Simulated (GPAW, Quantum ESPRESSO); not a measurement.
**Fe K ELNES/XANES of ZnFe3C (Pm-3m) from DFT**

Aim: the Fe K edge of ZnFe3C (Pm-3m) by two routes, a Lanczos recursion (XSpectra) and a sum over empty bands (GPAW), to see which features are robust.

Main program and level: Quantum ESPRESSO 7.5; core-hole supercells, plane-wave PAW LDA (first program; GPAW 26.7.0 follows as the second).

## Step 1: Starting point

The structure is cubic, space group Pm-3m (No. 221). The conventional cell has a = 3.773 Å, b = 3.773 Å, c = 3.773 Å, α = 90.00°, β = 90.00°, γ = 90.00°. Nearest to Zn lie 12 Fe at 2.67 Å. Nearest to Fe lie 2 C at 1.89 Å and 8 Fe at 2.67 Å and 4 Zn at 2.67 Å. C has 6 Fe at 1.89 Å nearest. Farther neighbours are not listed.

## Step 2: The field without a hole (Quantum ESPRESSO)

The ground state comes first: it tells whether the system has a gap, which decides how the excited electron is treated.

The PAW data sets are made with ld1.x, with reconstruction data.

scf.in reads:

```
&control
   calculation='scf', prefix='x', pseudo_dir='../pp', outdir='tmp', tprnfor=.true.
/
&system
   ibrav=0, nat=5, ntyp=4, nbnd=30
   ecutwfc=52, ecutrho=400
   occupations='smearing', smearing='mv', degauss=0.015
   nspin=2
   starting_magnetization(2)=0.50
   starting_magnetization(3)=0.50
/
&electrons
   conv_thr=5.0e-08, electron_maxstep=120
   mixing_beta=0.3, mixing_mode='local-TF'
/
ATOMIC_SPECIES
Zn 1.0 Zn.lda-dn-kjpaw.UPF
Fe3 1.0 Fe.lda-n-kjpaw.UPF
Fe 1.0 Fe.lda-n-kjpaw.UPF
C 1.0 C.lda-n-kjpaw.UPF
CELL_PARAMETERS angstrom
  3.77289000 0.00000000 0.00000000
  0.00000000 3.77289000 0.00000000
  0.00000000 0.00000000 3.77289000
ATOMIC_POSITIONS crystal
Zn   0.00000000 0.00000000 0.00000000
Fe3  0.50000000 0.50000000 0.00000000
Fe   0.00000000 0.50000000 0.50000000
Fe   0.50000000 0.00000000 0.50000000
C    0.50000000 0.50000000 0.50000000
K_POINTS automatic
7 7 7 0 0 0
```

Command:

```sh
OMP_NUM_THREADS=1 mpirun --oversubscribe --bind-to none -np 4 pw.x -nk 4 -in scf.in > scf.out
```

The log of the run:

```text
     [... banner and references ...]
using ibrav=0 with symmetry is DISCOURAGED, use correct ibrav instead

     G-vector sticks info
     --------------------

     Using Slab Decomposition

     bravais-lattice index     =            0
     lattice parameter (alat)  =       7.1297  a.u.
     unit-cell volume          =     362.4257 (a.u.)^3
     number of atoms/cell      =            5
     number of atomic types    =            4
     number of electrons       =        40.00
     number of Kohn-Sham states=           30
     kinetic-energy cutoff     =      52.0000  Ry
     charge density cutoff     =     400.0000  Ry
     scf convergence threshold =      5.0E-08
     mixing beta               =       0.3000
     number of iterations used =            8  local-TF  mixing
     Exchange-correlation= SLA  PZ   NOGX NOGC
                           (   1   1   0   0   0   0   0)

     celldm(1)=   7.129729  celldm(2)=   0.000000  celldm(3)=   0.000000
     celldm(4)=   0.000000  celldm(5)=   0.000000  celldm(6)=   0.000000

     crystal axes: (cart. coord. in units of alat)
               a(1) = (   1.000000   0.000000   0.000000 )
               a(2) = (   0.000000   1.000000   0.000000 )
               a(3) = (   0.000000   0.000000   1.000000 )

     reciprocal axes: (cart. coord. in units 2 pi/alat)
               b(1) = (  1.000000  0.000000  0.000000 )
               b(2) = (  0.000000  1.000000  0.000000 )
               b(3) = (  0.000000  0.000000  1.000000 )

     PseudoPot. #1 for Zn:     Pseudo is Projector augmented-wave + core cor, Zval = 12.0

     PseudoPot. #2 for Fe:     Pseudo is Projector augmented-wave + core cor, Zval =  8.0

     PseudoPot. #3 for Fe:     Pseudo is Projector augmented-wave + core cor, Zval =  8.0

     ../pp/C.lda-n-kjpaw.UPF
     Pseudo is Projector augmented-wave + core cor, Zval =  4.0
     Shape of augmentation charge: PSQ
     Using radial grid of 1073 points,  4 beta functions with:
                l(1) =   0
                l(2) =   0
                l(3) =   1
                l(4) =   1
     Q(r) pseudized with 0 coefficients

     atomic species   valence    mass     pseudopotential
     Zn               12.00     1.00000     Zn( 1.00)
     Fe3               8.00     1.00000     Fe( 1.00)
     Fe                8.00     1.00000     Fe( 1.00)
     C                 4.00     1.00000     C ( 1.00)

     Starting magnetic structure
     atomic species   magnetization
     Zn              0.000
     Fe3             0.500
     Fe              0.500
     C               0.000

     16 Sym. Ops., with inversion, found

   Cartesian axes

     site n.     atom                  positions (alat units)
         1        Zn     tau(   1) = (   0.0000000   0.0000000   0.0000000  )
         2        Fe3    tau(   2) = (   0.5000000   0.5000000   0.0000000  )
         3        Fe     tau(   3) = (   0.0000000   0.5000000   0.5000000  )
         4        Fe     tau(   4) = (   0.5000000   0.0000000   0.5000000  )
         5        C      tau(   5) = (   0.5000000   0.5000000   0.5000000  )

     number of k points=    40  Marzari-Vanderbilt smearing, width (Ry)=  0.0150
                       cart. coord. in units 2pi/alat
        k(    1) = (   0.0000000   0.0000000   0.0000000), wk =   0.0029155
        k(    2) = (   0.0000000   0.0000000   0.1428571), wk =   0.0058309
        k(    3) = (   0.0000000   0.0000000   0.2857143), wk =   0.0058309
        k(    4) = (   0.0000000   0.0000000   0.4285714), wk =   0.0058309
        k(    5) = (   0.0000000   0.1428571   0.1428571), wk =   0.0233236
[...]
k(   38) = (   0.4285714   0.4285714   0.1428571), wk =   0.0233236
        k(   39) = (   0.2857143   0.4285714   0.2857143), wk =   0.0466472
        k(   40) = (   0.4285714   0.4285714   0.2857143), wk =   0.0233236

[...]
iteration # 12     ecut=    52.00 Ry     beta= 0.30
     Davidson diagonalization with overlap
     ethr =  3.48E-09,  avg # of iterations =  2.9

     total energy              =    -668.01432133 Ry
     estimated scf accuracy    <       0.00000066 Ry

     total magnetization       =     4.08 Bohr mag/cell
     absolute magnetization    =     4.62 Bohr mag/cell

     iteration # 13     ecut=    52.00 Ry     beta= 0.30
     Davidson diagonalization with overlap
     ethr =  1.66E-09,  avg # of iterations =  1.7

     total energy              =    -668.01432146 Ry
     estimated scf accuracy    <       0.00000011 Ry

     total magnetization       =     4.08 Bohr mag/cell
     absolute magnetization    =     4.62 Bohr mag/cell

     iteration # 14     ecut=    52.00 Ry     beta= 0.30
     Davidson diagonalization with overlap
     ethr =  2.77E-10,  avg # of iterations =  2.7

     Magnetic moment per site  (integrated on atomic sphere of radius R)
     atom   1 (R=0.292)  charge= 10.8098  magn= -0.0464
     atom   2 (R=0.206)  charge=  5.2351  magn=  1.3020
     atom   3 (R=0.206)  charge=  5.2351  magn=  1.3018
     atom   4 (R=0.206)  charge=  5.2351  magn=  1.3018
     atom   5 (R=0.206)  charge=  2.9273  magn= -0.1091

     End of self-consistent calculation

 ------ SPIN UP ------------

          k = 0.0000 0.0000 0.0000 (  2301 PWs)   bands (ev):

    -1.0641   5.1078   5.4052   5.4052   5.5740   5.5740   5.5740   9.0628
     9.0628   9.0629   9.3671   9.3671   9.3671   9.7182   9.7183  11.1987
    11.1989  11.1989  11.3600  11.3602  12.3078  12.3398  12.3398  12.3399
    16.3245  17.0645  17.0645  17.0646  19.5044  19.5044

          k = 0.0000 0.0000 0.1429 (  2297 PWs)   bands (ev):

    -0.9192   5.1992   5.4296   5.4632   5.5789   5.5789   5.5855   8.5117
     8.8178   8.8178   9.0770   9.4663   9.4663   9.6952   9.8222  11.1606
[...]
16.1102  16.9792  17.2678  17.2678  19.5686  20.5410

          k = 0.0000 0.0000 0.2857 (  2304 PWs)   bands (ev):

[...]
16.1121  16.9015  17.7098  17.7098  19.7816  22.5722

          k = 0.0000 0.0000 0.4286 (  2288 PWs)   bands (ev):

[...]
16.2706  16.8400  18.0385  18.0385  20.1532  21.4298

          k = 0.0000 0.1429 0.1429 (  2289 PWs)   bands (ev):

[...]
15.8260  17.0948  17.2556  17.4745  20.2069  21.0882

[...]
------ SPIN DOWN ----------

[...]
k = 0.4286 0.4286 0.1429 (  2288 PWs)   bands (ev):

[...]
15.4081  17.7468  18.1856  19.4424  20.0624  22.1867

          k = 0.2857 0.4286 0.2857 (  2296 PWs)   bands (ev):

[...]
15.8514  16.0216  17.2664  19.1279  21.3131  22.2572

          k = 0.4286 0.4286 0.2857 (  2308 PWs)   bands (ev):

     1.2100   5.1906   5.1927   5.4666   5.7466   5.8202   6.2233   6.2719
     6.7796   7.6755  10.1919  10.3569  10.9216  11.4471  11.4508  11.7895
    11.8700  11.8784  11.9962  13.0586  13.1966  13.4089  13.9728  14.1574
    15.7469  16.4270  16.8314  17.9083  21.7377  23.0826

     the Fermi energy is    12.4172 ev

!    total energy              =    -668.01432148 Ry
     total all-electron energy =    -11285.756378 Ry
     estimated scf accuracy    <       0.00000003 Ry
     smearing contrib. (-TS)   =       0.00182923 Ry
     internal energy E=F+TS    =    -668.01615071 Ry

     The total energy is F=E-TS. E is the sum of the following terms:
     one-electron contribution =     -39.77190133 Ry
     hartree contribution      =      72.62343683 Ry
     xc contribution           =    -141.86057007 Ry
     ewald contribution        =    -231.89581056 Ry
     one-center paw contrib.   =    -327.11130558 Ry

     total magnetization       =     4.08 Bohr mag/cell
     absolute magnetization    =     4.62 Bohr mag/cell

     convergence has been achieved in  14 iterations

     Forces acting on atoms (cartesian axes, Ry/au):

     atom    1 type  1   force =     0.00000000    0.00000000    0.00000000
     atom    2 type  2   force =     0.00000000    0.00000000    0.00000000
     atom    3 type  3   force =     0.00000000    0.00000000    0.00000000
     atom    4 type  3   force =     0.00000000    0.00000000    0.00000000
     atom    5 type  4   force =     0.00000000    0.00000000    0.00000000

     Total force =     0.000000     Total SCF correction =     0.000000

     XML data file, charge density, pseudopotentials, collected wavefunctions

=------------------------------------------------------------------------------=
   JOB DONE.
=------------------------------------------------------------------------------=
```

Wall time 32 s (4 MPI ranks of Arm Neoverse V2, shared host); peak memory 0.15 GiB.

Absorbing atoms carry a label of their own (element plus a letter or digit), as the spectrum program needs them as separate species.

The mesh shows no gap, so the system is treated as a metal and the core electron is put at the Fermi level (neutral cell).

Site moments (μB): -0.05, 1.30, 1.30, 1.30, -0.11.

## Step 3: Spectrum without a core hole, Fe atom 2 (Quantum ESPRESSO)

This cheap baseline ignores the attraction of the hole: it shows the absorber's empty states as they are in the ground state.

The absorber has 2 C at 1.89 Å (linear, site symmetry 4/mmm).

xspectra.in reads:

```
&input_xspectra
   calculation='xanes_dipole', edge='K'
   prefix='x', outdir='tmp', xiabs=2, xe0=12.4172
   xonly_plot=.false., x_save_file='xanes.sav'
   xniter=3000, xcheck_conv=20, xerror=0.005
   xcoordcrys=.false., xepsilon(1)=1, xepsilon(2)=0, xepsilon(3)=0
/
&plot
   xnepoint=267, xemin=-10, xemax=45, terminator=.true., cut_occ_states=.true.
   xgamma=0.62
/
&pseudos
   filecore='../Fe.wfc'
/
&cut_occ
   cut_desmooth=0.1, cut_stepl=0.05, cut_stepu=0.05, cut_ierror=1e-5
/
6 6 6 0 0 0
```

Command:

```sh
OMP_NUM_THREADS=1 mpirun --oversubscribe --bind-to none -np 4 xspectra.x -nk 4 -in xspectra.in > xspectra.out
```

The log of the run:

```text
     [... banner and references ...]
Reading input_file

     calculation: xanes_dipole

     xepsilon  [cartesian coordinates]:   1.000000   0.000000   0.000000

     xonly_plot: FALSE
        => complete calculation: Lanczos + spectrum plot

     filecore (core-wavefunction file): ../Fe.wfc

     main plot parameters:
        cut_occ_states: TRUE
        gamma_mode:  constant
        -> using xgamma [eV]:  0.62
        xemin [eV]: -10.00
        xemax [eV]:  45.00
        xnepoint:  267
        xe0 [eV]:  12.417200 (energy zero read in input file)

[...]
Results of STEP 1 successfully written in x_save_file
     x_save_file name:
     ->  xanes.sav
     x_save_file version:  2

     ... End STEP 1 ...

     ... Begin STEP 2 ...

     The spectrum is calculated using the following parameters:
        xe0 [eV]:   12.4172
        the occupied states are elimintate from the spectrum
        xemin [eV]: -10.00
        xemax [eV]:  45.00
        xnepoint:  267
        constant broadening parameter [eV]:    0.620
        Core level energy [eV]:  -7112.
         (from electron binding energy of neutral atoms in X-ray data booklet)

     Cross-section successfully written in xanes.dat

     ... End STEP 2 ...

                                END JOB XSpectra
```

Run time: 69 s. Hardware: 4 MPI ranks; peak memory 0.1 GiB.

The Fe K spectrum, Fe atom 2, no core hole (energy from the energy zero of the input (xe0, at the border of filled and empty states); intensity scaled to a mean of 1 over the first 20 eV; the points at xe0, where the cut of filled states can leave a spike, are interpolated):

```csv
E (eV),intensity
-2.0,0.05
-1.4,0.07
-0.8,0.09
-0.2,0.16
0.4,0.26
1.0,0.33
1.6,0.36
2.2,0.35
2.8,0.33
3.4,0.36
4.0,0.43
4.6,0.51
5.2,0.58
5.8,0.56
6.4,0.48
7.0,0.47
7.6,0.53
8.2,0.69
8.8,0.99
9.4,1.42
10.0,1.57
10.6,1.36
11.2,1.14
11.8,1.12
12.4,1.08
13.0,1.14
13.6,1.32
14.2,1.31
14.8,1.36
15.4,1.36
16.0,1.41
16.6,1.41
17.2,1.49
17.8,1.65
18.4,1.93
19.0,1.90
19.6,1.68
20.2,1.80
20.8,1.83
21.4,1.92
22.0,2.32
22.6,2.18
23.2,1.78
23.8,1.70
24.4,1.78
25.0,1.65
25.6,1.51
26.2,1.61
26.8,1.65
27.4,1.56
28.0,1.55
28.6,1.54
29.2,1.53
29.8,1.65
30.4,1.71
31.0,1.69
31.6,1.65
```

Main maxima below 30 eV (height): 5.3 eV (0.59), 9.8 eV (1.58), 18.7 eV (2.01), 22.3 eV (2.37), 24.3 eV (1.80) and 26.6 eV (1.68). A K edge sees empty p states. The first eV above the zero hold little dipole weight, as the lowest empty bands are of d character; the main edge, of 4p character, rises through 0.6 near 8 eV above the zero.

## Step 4: Supercell without a hole, the energy reference (Quantum ESPRESSO)

The photon energy needs a difference of total energies, so the cell and mesh of the coming hole run are first run without a hole.

scf.in reads:

```
&control
   calculation='scf', prefix='x', pseudo_dir='../pp', outdir='tmp', tprnfor=.true.
/
&system
   ibrav=0, nat=10, ntyp=3, nbnd=61
   ecutwfc=52, ecutrho=400
   occupations='smearing', smearing='mv', degauss=0.015
   nspin=2
   starting_magnetization(2)=0.50
/
&electrons
   conv_thr=1.0e-07, electron_maxstep=120
   mixing_beta=0.3, mixing_mode='local-TF'
/
ATOMIC_SPECIES
Zn 1.0 Zn.lda-dn-kjpaw.UPF
Fe 1.0 Fe.lda-n-kjpaw.UPF
C 1.0 C.lda-n-kjpaw.UPF
CELL_PARAMETERS angstrom
  3.77289000 0.00000000 3.77289000
  0.00000000 3.77289000 3.77289000
  -3.77289000 0.00000000 3.77289000
ATOMIC_POSITIONS crystal
Zn   0.00000000 0.00000000 0.00000000
Zn   0.50000000 0.00000000 0.50000000
Fe   0.00000000 0.50000000 0.50000000
Fe   0.50000000 0.50000000 0.00000000
Fe   0.00000000 0.50000000 0.00000000
Fe   0.50000000 0.50000000 0.50000000
Fe   0.50000000 0.00000000 0.00000000
Fe   0.00000000 0.00000000 0.50000000
C    0.25000000 0.50000000 0.75000000
C    0.75000000 0.50000000 0.25000000
K_POINTS automatic
7 7 7 0 0 0
```

Command:

```sh
OMP_NUM_THREADS=1 mpirun --oversubscribe --bind-to none -np 4 pw.x -nk 4 -in scf.in > scf.out
```

The log of the run:

```text
     [... banner and references ...]
[banner, memory and clock lines left out]
Found identity + ( -0.5000  0.0000 -0.5000) symmetry
     This is a supercell, fractional translations are disabled
     using ibrav=0 with symmetry is DISCOURAGED, use correct ibrav instead

     G-vector sticks info

     bravais-lattice index     =            0
     lattice parameter (alat)  =      10.0830  a.u.
[...]
atom    2 type  1   force =     0.00000000   -0.00000000    0.00000000
     atom    3 type  2   force =     0.00000000   -0.00000000    0.00000000
[...]
atom    9 type  3   force =    -0.00000000   -0.00000000    0.00000000
     atom   10 type  3   force =     0.00000000    0.00000000   -0.00000000

     Total force =     0.000000     Total SCF correction =     0.000000

     XML data file, charge density, pseudopotentials, collected wavefunctions
[key lines of the parts left out:]
!    total energy              =   -1336.02865323 Ry
total magnetization       =     8.16 Bohr mag/cell
the Fermi energy is    12.4180 ev
convergence has been achieved in  13 iterations
```

Run time: 82 s. Hardware: 4 MPI ranks; peak memory 0.28 GiB; 5.5 min of CPU time.

Reference energy: -307101.076 eV with the cores included.

## Step 5: The atom with a core hole (Quantum ESPRESSO)

The frozen core must hold the hole, so the absorber gets a data set of its own.

Fe.lda-n-kjpaw-1sch.ld1.in reads:

```
&input
   title='Fe', zed=26., rel=1, iswitch=3, dft='PZ',
   config='1s1 2s2 2p6 3s2 3p6 4s1.7 4p0 3d7.3'
/
&inputp
   file_pseudopw='Fe.lda-n-kjpaw-1sch.UPF', author='',
   lpaw=.true.,
   pseudotype=3,
   lloc=-1,
   rcloc=2.1,
   which_augfun='PSQ',
   rmatch_augfun_nc=.true.,
   nlcc=.true.,
   new_core_ps=.true.,
   rcore=1.2,
   tm=.true.,
   zval=9,
   lgipaw_reconstruction=.true., use_paw_as_gipaw=.true.
/
6
4S  1  0  1.70  0.00  1.30  2.20  0.0
4S  1  0  0.00  6.00  1.30  2.20  0.0
4P  2  1  0.00  0.00  1.30  2.20  0.0
4P  2  1  0.00  6.00  1.30  2.20  0.0
3D  3  2  7.30  0.00  1.30  1.80  0.0
3D  3  2  0.00  0.05  1.30  1.80  0.0
```

Command:

```sh
ld1.x < Fe.lda-n-kjpaw-1sch.ld1.in > Fe.lda-n-kjpaw-1sch.ld1.out
```

The log of the run:

```text
     [... banner and references ...]
PAW data will be used for GIPAW calculation
     --------------------------- All-electron run ----------------------------

     Fe
     scalar relativistic calculation

     atomic number is 26.00
     dft =PZ   lsd =0 sic =0 latt =0  beta=0.20 tr2=1.0E-14
     Exchange-correlation= PZ
                           (   1   1   0   0   0   0   0)
     mesh =1191 r(mesh) = 101.18024 a.u. xmin = -7.00 dx = 0.01250
     1 Ry =  13.60569312 eV, c = 137.03599908

     n l     nl                  e(Ry)          e(Ha)          e(eV)
     1 0     1S 1( 1.00)      -534.5135      -267.2567     -7272.4265
     2 0     2S 1( 2.00)       -64.1625       -32.0812      -872.9747
     2 1     2P 1( 6.00)       -56.2678       -28.1339      -765.5629
[...]
final scf error:  2.6E-15 reached in  28 iterations

     Etot =   -2017.132461 Ry,   -1008.566231 Ha,  -27444.485255 eV

     Ekin =    2036.067754 Ry,    1018.033877 Ha,   27702.113038 eV
     Encl =   -4959.580555 Ry,   -2479.790277 Ha,  -67478.531049 eV
     Eh   =     999.871216 Ry,     499.935608 Ha,   13603.940925 eV
     Exc  =     -93.490876 Ry,     -46.745438 Ha,   -1272.008169 eV

     normalization and overlap integrals

     s(1S/1S) =  1.000000  <r> =   0.0579  <r2> =    0.0045  r(max) =   0.0380
     s(1S/2S) = -0.003285
     s(1S/3S) = -0.001214
     s(1S/4S) = -0.000296
     s(2S/2S) =  1.000000  <r> =   0.2600  <r2> =    0.0798  r(max) =   0.2186
[...]
s(2P/2P) =  1.000000  <r> =   0.2260  <r2> =    0.0627  r(max) =   0.1724
     s(2P/3P) = -0.000572
     s(2P/4P) = -0.000089
     s(3S/3S) =  1.000000  <r> =   0.7877  <r2> =    0.7176  r(max) =   0.6817
[...]
Ekin =    2036.067754 Ry,    1018.033877 Ha,   27702.113038 eV
     Encl =   -4959.580555 Ry,   -2479.790277 Ha,  -67478.531049 eV
     Eh   =     999.871216 Ry,     499.935608 Ha,   13603.940925 eV
     Exc  =     -93.490876 Ry,     -46.745438 Ha,   -1272.008169 eV

     normalization and overlap integrals

[...]
s(2S/4S) = -0.000169
     s(2P/2P) =  1.000000  <r> =   0.2260  <r2> =    0.0627  r(max) =   0.1724
     s(2P/3P) = -0.000572
     s(2P/4P) = -0.000089
     s(3S/3S) =  1.000000  <r> =   0.7877  <r2> =    0.7176  r(max) =   0.6817
     s(3S/4S) = -0.000098
     s(3P/3P) =  1.000000  <r> =   0.8212  <r2> =    0.7977  r(max) =   0.6817
     s(3P/4P) = -0.000054
     s(4S/4S) =  1.000000  <r> =   2.9772  <r2> =   10.3591  r(max) =   2.3795
     s(4P/4P) =  1.000000  <r> =   4.4256  <r2> =   23.6911  r(max) =   3.3348
     s(3D/3D) =  1.000000  <r> =   1.0930  <r2> =    1.6401  r(max) =   0.6649

     ------------------------ End of All-electron run ------------------------

     ---------------------- Testing the pseudopotential ----------------------

     Fe
     scalar relativistic calculation

     atomic number is 26.00   valence charge is  9.00
     dft = SLA  PZ   NOGX NOGC   lsd =0 sic =0 latt =0  beta=0.20 tr2=1.0E-14
     mesh =1191 r(mesh) = 101.18024 xmin = -7.00 dx = 0.01250

     n l     nl             e AE (Ry)        e PS (Ry)    De AE-PS (Ry)
[...]
2 1     4P   1( 0.00)       -0.09387       -0.09387        0.00000
     3 2     3D   1( 7.30)       -0.54324       -0.54324        0.00000

     eps = 2.0E-15  iter =  4

     Etot =   -2017.132461 Ry,   -1008.566231 Ha,  -27444.485255 eV
     Etotps =  -136.561807 Ry,     -68.280903 Ha,   -1858.018033 eV

     Ekin =     119.187971 Ry,      59.593985 Ha,    1621.634954 eV
     Encl =    -219.122475 Ry,    -109.561237 Ha,   -2981.313148 eV
     Ehrt =      56.863568 Ry,      28.431784 Ha,     773.668251 eV
     Ecxc =     -93.490870 Ry,     -46.745435 Ha,   -1272.008090 eV
     (Ecc =     -15.854693 Ry,      -7.927347 Ha,    -215.714093 eV)

     ---------------------- End of pseudopotential test ----------------------
```

Run time: 0.71 s. Hardware: 1 MPI rank; peak memory 0.12 GiB.

Removing the core electron and adding it to the valence shell costs the free atom 7119.6 eV.

(Continued in part 2 of 4.)

[Banner, clock and machine lines of the logs are left out without a mark of their own.]

[Logs are printed without paths, hosts, clocks, repeated set-up lines and the standing remarks that a program may print on its own settings, such as how far it seeks lower states.]

[Hosts, paths, dates, database ids (printed as entryN), source tags and the programs' standing remarks are cut or masked in the printed files.]

[Lists of maxima count a maximum above −3 eV only where it reaches 4 % of the highest in the window and stands out from its surroundings by 2 % of it (1.5 % where it reaches 55 %); shoulders and weaker maxima are passed over, and of the rest the first, up to two pre-edge ones and the few strongest are named.]
